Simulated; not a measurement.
The system is 1 ML Cr on Re(0001), fcc site, 3 substrate layers.

The cell holds 8 atoms: 6 Re and 2 Cr. Cell: a = 2.761 Å, b = 5.522 Å, c = 20.588 Å, α = 90.0°, β = 90.0°, γ = 120.0°. pseudomorphic film on a typed substrate lattice, hard-sphere layer spacings, unrelaxed, 14 A of vacuum. Vacuum lies along c.

```
Re Cr
1.0
     2.76080    0.00000    0.00000
    -2.76080    4.78185    0.00000
     0.00000    0.00000   20.58824
Re Cr
6 2
Direct
  0.00000 0.00000 0.34000
  0.00000 0.50000 0.34000
  0.66667 0.16667 0.44827
  0.66667 0.66667 0.44827
  0.00000 0.00000 0.55654
  0.00000 0.50000 0.55654
  0.33333 0.33333 0.66000
  0.33333 0.83333 0.66000
```

Method: PBE; plane-wave spin-polarised DFT, collinear, PAW, self-consistent single point; PAW set soft_1. Settings: cutoff 420 eV, 18×9×1 k-mesh, Fermi-Dirac occupations, smearing width 0.05 eV, search for lower states off, initial order antiferro q=(0,1/2,0) +-, supercell matrix ([1, 0, 0], [0, 2, 0], [0, 0, 1]), start orbitals atoms, PAW set soft 1, starting moments 0 0 0 0 0 0 2.5 -2.5 μB. Functional: PBE. The program's own search for lower states was off in the run that this rests on.

Q: Predict the site moment.

Opposed moments of equal size cancel, so the cell has no net moment. Symmetry leaves 4 kinds of site among the 8 atoms, and equivalent atoms carry values of equal size. Of the site moment by atom, the largest in size is 2.59 μB, on Cr7.

Site moment by atom:

| atom | site moment (μB) |
| --- | --- |
| Re1 | 0.00 |
| Re2 | 0.00 |
| Re3 | 0.00 |
| Re4 | 0.00 |
| Re5 | 0.09 |
| Re6 | -0.09 |
| Cr7 | 2.59 |
| Cr8 | -2.59 |

[Logs and program files are shortened in this print: banners, set-up blocks, solver, clock and traceback lines can be left out without a mark of their own.]

The run (SCF, PBE, spin-polarised, CrRe3, 8 atoms, k-mesh 18×9×1, cutoff 420 eV) took 28 s on 4 threads of Arm Neoverse V2, shared host.

[Logs are printed without paths, hosts, clocks, repeated set-up lines and the standing remarks that a program may print on its own settings, such as how far it seeks lower states.]

[Hosts, paths, dates, database ids (printed as entryN), source tags and the programs' standing remarks are cut or masked in the printed files.]

[Where a cell is said to come from a database of computed structures, the database is the Materials Project.]
